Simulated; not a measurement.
# Barriers and T(E) in SiC/Mg, part 2 of 5

Is SiC/Mg a contact for electrons or for holes? The semiconductor is SiC zinc blende(111), undoped, with its far face capped by hydrogen, and the metal is Mg hcp(0001), in direct contact. After relaxation the nearest pair at the metal is Mg–Si at 3.00 Å, at a slant. The common net has a side of 3.097 Å, which strains the semiconductor by +0.0 % and the metal by -2.9 %, against typed lattice constants near PBE's. The first steps treat the bulk crystals alone.

PBE DFT, plane waves, PAW files (the session's first sound run).

So far. Step 2 (The strained electrode, 6 atoms, electrode SiC zinc …): Little changed from the start: no atom moved by 0.005 Å and no cell edge by 0.1 %.

### Step 4. Relaxation

System of this step: SiC/Mg. The cell holds 18 atoms: 6 C, 6 Si, 5 Mg and 1 H. Its edges and angles: a = 3.097 Å, b = 3.097 Å, c = 41.738 Å, α = 90.0°, β = 90.0°, γ = 120.0°. Vacuum lies along c.

The bonds at the contact set its dipole, and with it the barrier heights, so the interface is relaxed first in a short slab. The dipole correction removes the field between the unlike outer faces.

Input file input.yaml:

```yaml
crystal:
  lattice:
    - [3.097, 0.0, 0.0]
    - [-1.5485, 2.6820806755, 0.0]
    - [0.0, 0.0, 41.7377452545]
  atoms:
    - { symbol: C, position: [0.0, 0.0, 0.1916730276] }
    - { symbol: Si, position: [0.33333333, 0.66666667, 0.206820391] }
    - { symbol: C, position: [0.33333333, 0.66666667, 0.2522624809] }
    - { symbol: Si, position: [0.66666667, 0.33333333, 0.2674098443] }
    - { symbol: C, position: [0.66666667, 0.33333333, 0.3128519342] }
    - { symbol: Si, position: [0.0, 0.0, 0.3279992976] }
    - { symbol: C, position: [0.0, 0.0, 0.3740008242] }
    - { symbol: Si, position: [0.33333333, 0.66666667, 0.3891481875] }
    - { symbol: C, position: [0.33333333, 0.66666667, 0.4345902775] }
    - { symbol: Si, position: [0.66666667, 0.33333333, 0.4497376408] }
    - { symbol: C, position: [0.66666667, 0.33333333, 0.4951797308] }
    - { symbol: Si, position: [0.0, 0.0, 0.5103270941] }
    - { symbol: Mg, position: [0.33333333, 0.66666667, 0.5545559546] }
    - { symbol: Mg, position: [0.0, 0.0, 0.617998709] }
    - { symbol: Mg, position: [0.33333333, 0.66666667, 0.6814414635] }
    - { symbol: Mg, position: [0.0, 0.0, 0.7448842179] }
    - { symbol: Mg, position: [0.33333333, 0.66666667, 0.8083269724] }
    - { symbol: H, position: [0.0, 0.0, 0.1653179863] }
kpoints:
  mp_grid: { grid: [8, 8, 1] }
scf:
  occupations: { method: fermi_dirac, width: 0.1 }
  max_iter: 150
hamiltonian:
  xc: pbe
efield:
  axis: 3
  dipole_correction: true
relax:
  f_tol: 0.04
  max_steps: 60
output:
  forces: true
```

The run is started by

```bash
dft run input.yaml --threads 4 --pin off --max-ram 10240MiB --backend cpu --events-out ev --progress --plain --runs-dir out
```

Numbers of over 12 decimals in the logs are rounded to 6 here.

The program printed:

```text
[...]
Crystal: 18 atoms, lattice volume = 346.691 Å³
Basis set: ecut = 420 eV, 6751 PW (Γ), exchange–correlation on 48×48×576 points (8 copies of the dense FFT grid, shifted against one another)
Bands: 68, of which v1, the nominal top of the filled ones, is band 50 counted from 1 (49 counted from 0)
Symmetry: 6 space group operations
[...]
k-points: 10 of 64 (time reversal used)
[...]
SCF iter   1: F=—  HF=-14956.578415 eV  |F-HF|=—  |Δ(HF+E_count)|=         —  Δρ=4.95e-3  dr2=5.68e0  ethr=1.77e-3  p=-0.067 e·Å  D=-3.48e-2 V/Å  ΔV_dip=1.45 eV  dr2_dipole=1.31e0  V_vac-E_F(+/−)=3.59/2.13 eV  ⟨swp⟩=12.9  Hψ=4055  notcnv=0  defer=21
efield: sawtooth ramp at fractional position 0.9368 (placed from the atoms, in the widest stretch of the axis that holds none; the zero of the levels goes with the place), width 0.1000; the density the first Hamiltonian is built on has a dipole p = -0.067 e·Å; the dipole correction subtracts the counter field D = -3.48e-2 V/Å, which shifts the + side's vacuum level by +1.45 eV against the − side's; the planar-averaged density in the ramp window peaks in size at 1.3e-4 e/Å³
[...]
SCF iter   2: F=—  HF=-14956.610334 eV  |F-HF|=—  |Δ(HF+E_count)|=   3.19e-2  Δρ=6.55e-3  dr2=1.20e0  ethr=1.77e-3  p=0.055 e·Å  D=2.85e-2 V/Å  ΔV_dip=-1.19 eV  dr2_dipole=1.31e-1  V_vac-E_F(+/−)=3.71/4.90 eV  ⟨swp⟩=3.6  Hψ=1057  notcnv=0  defer=61
[...]
SCF iter   8: F=-14956.426781 eV  HF=-14956.426789 eV  |F-HF|=7.79e-6  |Δ(HF+E_count)|=   1.87e-5  Δρ=4.86e-5  dr2=1.45e-5  ethr=4.04e-8  p=-0.036 e·Å  D=-1.85e-2 V/Å  ΔV_dip=0.77 eV  dr2_dipole=1.16e-6  V_vac-E_F(+/−)=3.67/2.90 eV  ⟨swp⟩=4.0  Hψ=2585  notcnv=0
WARN: efield: at this solve's end the planar-averaged density reaches 5.35e-5 e/Å³ inside the ramp window [0.9129, 0.0608] (bound 1e-5 e/Å³); the window's nearer edge stands 4.36 Å from this solve's nearest atom along the axis. Its work functions, free energy, forces, stress, dipole, levels and responses can be off, and this figure does not tell by how much. A short vacuum, a low `basis.ecutwfc` or `basis.ecutrho_ratio` and negative occupations (`scf.occupations.method`) can put density there. See the manual's quickstart, § The vacuum guard
SCF 1 converged in 8 iterations: F = -14956.426781 eV  dr2 = 1.45e-5
[...]
relax step   1: F+E_penalty+E_count = -14956.42678113 eV  Δ(F+E_penalty+E_count) = +0.000e0 eV  max|allowed force component| = 2.455e0 eV/Å  Δτ_max = 0.0000 Å  (8 SCF iters, dr2 threshold 4.00e-5 eV, accepted)
[...]
SCF iter   1: F=—  HF=-14956.894121 eV  |F-HF|=—  |Δ(HF+E_count)|=         —  Δρ=4.42e-3  dr2=1.93e-1  ethr=2.05e-4  p=-0.036 e·Å  D=-1.85e-2 V/Å  ΔV_dip=0.77 eV  dr2_dipole=2.32e-2  V_vac-E_F(+/−)=3.69/2.92 eV  ⟨swp⟩=1.2  Hψ=2612  notcnv=0  defer=61
efield: sawtooth ramp at fractional position 0.9368 (handed on by an earlier solve), width 0.1000; the density the first Hamiltonian is built on has a dipole p = -0.036 e·Å; the dipole correction subtracts the counter field D = -1.85e-2 V/Å, which shifts the + side's vacuum level by +0.77 eV against the − side's; the planar-averaged density in the ramp window peaks in size at 5.3e-5 e/Å³
[...]
SCF iter   2: F=—  HF=-14956.898982 eV  |F-HF|=—  |Δ(HF+E_count)|=   4.86e-3  Δρ=3.36e-3  dr2=1.89e-1  ethr=1.95e-4  p=-0.076 e·Å  D=-3.95e-2 V/Å  ΔV_dip=1.65 eV  dr2_dipole=7.31e-4  V_vac-E_F(+/−)=3.65/2.00 eV  ⟨swp⟩=3.5  Hψ=1403  notcnv=0  defer=58
[...]
SCF iter   7: F=-14956.858494 eV  HF=-14956.858496 eV  |F-HF|=2.87e-6  |Δ(HF+E_count)|=   1.61e-6  Δρ=4.65e-5  dr2=1.07e-5  ethr=7.28e-8  p=-0.039 e·Å  D=-2.01e-2 V/Å  ΔV_dip=0.84 eV  dr2_dipole=5.87e-7  V_vac-E_F(+/−)=3.66/2.82 eV  ⟨swp⟩=4.0  Hψ=1854  notcnv=0
[...]
SCF 2 converged in 7 iterations: F = -14956.858494 eV  dr2 = 1.07e-5
relax step   2: F+E_penalty+E_count = -14956.85849357 eV  Δ(F+E_penalty+E_count) = -4.317e-1 eV  max|allowed force component| = 9.553e-1 eV/Å  Δτ_max = 0.1949 Å  (7 SCF iters, dr2 threshold 1.00e-4 eV, accepted)
[...]
SCF iter   7: F=-14957.016062 eV  HF=-14957.016086 eV  |F-HF|=2.36e-5  |Δ(HF+E_count)|=   1.97e-5  Δρ=5.51e-5  dr2=2.63e-5  ethr=5.76e-8  p=-0.036 e·Å  D=-1.86e-2 V/Å  ΔV_dip=0.78 eV  dr2_dipole=8.39e-6  V_vac-E_F(+/−)=3.67/2.89 eV  ⟨swp⟩=3.5  Hψ=2297  notcnv=0
[...]
SCF 3 converged in 7 iterations: F = -14957.016062 eV  dr2 = 2.63e-5
[...]
relax step   3: F+E_penalty+E_count = -14957.01606219 eV  Δ(F+E_penalty+E_count) = -1.576e-1 eV  max|allowed force component| = 1.178e-1 eV/Å  Δτ_max = 0.1912 Å  (7 SCF iters, dr2 threshold 5.70e-5 eV, accepted)
[...]
relax step   4: F+E_penalty+E_count = -14957.04145297 eV  Δ(F+E_penalty+E_count) = -2.539e-2 eV  max|allowed force component| = 1.365e-1 eV/Å  Δτ_max = 0.1724 Å  (14 SCF iters, accepted)
[...]
relax step   5: F+E_penalty+E_count = -14957.03876743 eV  Δ(F+E_penalty+E_count) = +2.686e-3 eV  max|allowed force component| = 4.020e-1 eV/Å  Δτ_max = 0.0561 Å  (10 SCF iters, rejected (line search))
SCF iter   1: F=—  HF=-14957.045953 eV  |F-HF|=—  |Δ(HF+E_count)|=         —  Δρ=1.61e-3  dr2=4.42e-2  ethr=2.26e-4  p=-0.040 e·Å  D=-2.06e-2 V/Å  ΔV_dip=0.86 eV  dr2_dipole=2.01e-2  V_vac-E_F(+/−)=3.65/2.79 eV  ⟨swp⟩=3.9  Hψ=1503  notcnv=0  defer=43
[...]
SCF iter   9: F=-14957.042899 eV  HF=-14957.042899 eV  |F-HF|=5.44e-8  |Δ(HF+E_count)|=   1.25e-7  Δρ=3.45e-6  dr2=5.40e-8  ethr=1.01e-10  p=-0.033 e·Å  D=-1.71e-2 V/Å  ΔV_dip=0.71 eV  dr2_dipole=1.82e-9  V_vac-E_F(+/−)=3.64/2.93 eV  ⟨swp⟩=5.0  Hψ=2192  notcnv=0
[...]
SCF 6 converged in 9 iterations: F = -14957.042899 eV  dr2 = 5.40e-8
relax step   6: F+E_penalty+E_count = -14957.04289916 eV  Δ(F+E_penalty+E_count) = -1.446e-3 eV  max|allowed force component| = 5.253e-3 eV/Å  Δτ_max = 0.0272 Å  (9 SCF iters, accepted)
SCF converged after 9 iterations
Free energy (F): -14957.042899 eV
[...]
Internal energy: -14956.969602 eV  (E = F + TS)
E sigma→0 (E₀):  -14957.006251 eV
Entropy (-TS):   -0.073297 eV (-4.072 meV/atom)
Fermi energy:    4.702729 eV
Dipole field:    D = -0.017099 V/Å  (p = -0.032761 e·Å, saw-weighted, corrected)
Work function:   Φ+ = 3.6429 eV   Φ− = 2.9306 eV
Levels:          The Fermi level and band energies are counted from a zero that moves with the ramp; work functions are not
Vacuum region:   at the solve's end the planar-averaged density reaches 8.49e-5 e/Å³ inside the ramp window [0.9129, 0.0608] (bound 1e-5 e/Å³)
[...]
--- Forces (eV/Å), atoms counted from 1 ---
  atom   1  C      0.00000000    -0.00000000    -0.00088687
  atom   2  Si    -0.00000000     0.00000000    -0.00214300
  atom   3  C      0.00000000    -0.00000000    -0.00234941
  atom   4  Si     0.00000000     0.00000000    -0.00198448
  atom   5  C      0.00000000    -0.00000000    -0.00164277
  atom   6  Si     0.00000000     0.00000000    -0.00143913
  atom   7  C      0.00000000    -0.00000000    -0.00146992
  atom   8  Si    -0.00000000     0.00000000    -0.00038679
  atom   9  C     -0.00000000    -0.00000000    -0.00198803
  atom  10  Si     0.00000000     0.00000000     0.00006171
  atom  11  C      0.00000000    -0.00000000    -0.00170240
  atom  12  Si     0.00000000     0.00000000     0.00004206
  atom  13  Mg     0.00000000    -0.00000000     0.00155681
  atom  14  Mg     0.00000000     0.00000000     0.00320949
  atom  15  Mg     0.00000000    -0.00000000     0.00432175
  atom  16  Mg     0.00000000     0.00000000     0.00503894
  atom  17  Mg     0.00000000    -0.00000000     0.00525229
  atom  18  H      0.00000000     0.00000000    -0.00350316
  max |Σ_I F_I| component: 1.29e-5 eV/Å
--- Relaxed structure (6 steps of the walk, 5 accepted, 0 SCFs on fresh bases) ---
  F+E_penalty+E_count = -14957.04289916 eV   max|allowed force component| = 5.253e-3 eV/Å
  atoms:
    - { symbol: C, position: [2.8783559905348336e-17, -4.694461527680091e-17, 0.189868] }
    - { symbol: Si, position: [0.333333, 0.666667, 0.204148] }
    - { symbol: C, position: [0.333333, 0.666667, 0.249554] }
    - { symbol: Si, position: [0.666667, 0.333333, 0.264718] }
    - { symbol: C, position: [0.666667, 0.333333, 0.310138] }
    - { symbol: Si, position: [2.878355990534833e-17, -4.6944615276800925e-17, 0.325267] }
    - { symbol: C, position: [2.878355990534833e-17, -4.6944615276800925e-17, 0.370698] }
    - { symbol: Si, position: [0.333333, 0.666667, 0.385810] }
    - { symbol: C, position: [0.333333, 0.666667, 0.431275] }
    - { symbol: Si, position: [0.666667, 0.333333, 0.446308] }
    - { symbol: C, position: [0.666667, 0.333333, 0.491812] }
    - { symbol: Si, position: [2.878355990534833e-17, -4.6944615276800925e-17, 0.507410] }
    - { symbol: Mg, position: [0.333333, 0.666667, 0.565052] }
    - { symbol: Mg, position: [2.878355990534833e-17, -4.6944615276800925e-17, 0.626938] }
    - { symbol: Mg, position: [0.333333, 0.666667, 0.688513] }
    - { symbol: Mg, position: [2.8783559905348323e-17, -4.694461527680093e-17, 0.750423] }
    - { symbol: Mg, position: [0.333333, 0.666667, 0.813224] }
    - { symbol: H, position: [2.8783559905348336e-17, -4.694461527680091e-17, 0.163371] }
```

Run time: 35 s. Hardware: 4 threads of Arm Neoverse V1, shared host; peak memory 0.85 GiB.

Step by step:

```
step  energy less that of the first step (eV)  largest force component (eV/Å)
   1                                   0.0000                          2.4549
   2                                  -0.4317                          0.9553
   3                                  -0.5893                          0.1178
   4                                  -0.6147                          0.1365
   5                                  -0.6120                          0.4020
   6                                  -0.6161                          0.0053
```

Relaxation step 5 was tried and not accepted.

Forces are held to the 6 operations that the run works with; a distortion that breaks them can't arise in this run.

The atoms that moved most (Å):

```
atom     dx     dy      dz  length
Mg13  0.000  0.000   0.438   0.438
Mg14  0.000  0.000   0.373   0.373
Mg15  0.000  0.000   0.295   0.295
Mg16  0.000  0.000   0.231   0.231
Mg17  0.000  0.000   0.204   0.204
Si10  0.000  0.000  -0.143   0.143
 C11  0.000  0.000  -0.141   0.141
 Si8  0.000  0.000  -0.139   0.139
```

The relaxed structure:

```cif
data_structure
_symmetry_space_group_name_H-M 'P 1'
_symmetry_Int_Tables_number 1
_cell_length_a 3.0970
_cell_length_b 3.0970
_cell_length_c 41.7377
_cell_angle_alpha 90.000
_cell_angle_beta 90.000
_cell_angle_gamma 120.000
_cell_volume 346.69
loop_
_atom_site_label
_atom_site_type_symbol
_atom_site_fract_x
_atom_site_fract_y
_atom_site_fract_z
_atom_site_occupancy
C1 C 0.00000 0.00000 0.18987 1
Si2 Si 0.33333 0.66667 0.20415 1
C3 C 0.33333 0.66667 0.24955 1
Si4 Si 0.66667 0.33333 0.26472 1
C5 C 0.66667 0.33333 0.31014 1
Si6 Si 0.00000 0.00000 0.32527 1
C7 C 0.00000 0.00000 0.37070 1
Si8 Si 0.33333 0.66667 0.38581 1
C9 C 0.33333 0.66667 0.43127 1
Si10 Si 0.66667 0.33333 0.44631 1
C11 C 0.66667 0.33333 0.49181 1
Si12 Si 0.00000 0.00000 0.50741 1
Mg13 Mg 0.33333 0.66667 0.56505 1
Mg14 Mg 0.00000 0.00000 0.62694 1
Mg15 Mg 0.33333 0.66667 0.68851 1
Mg16 Mg 0.00000 0.00000 0.75042 1
Mg17 Mg 0.33333 0.66667 0.81322 1
H18 H 0.00000 0.00000 0.16337 1
```

Numbers from this step:

```yaml
free_energy: -14957.0429 eV
fermi_energy: 4.703 eV
```

The largest force component on a free atom ends at 0.0053 eV/Å. At one or more of this run's solves the program warned of density in the dipole ramp over its bound, where dipole, forces and levels can be off.

[end of part 2 of 5]

[Logs are printed without paths, hosts, clocks, repeated set-up lines and the standing remarks that a program may print on its own settings, such as how far it seeks lower states.]

[Hosts, paths, dates, database ids (printed as entryN), source tags and the programs' standing remarks are cut or masked in the printed files.]
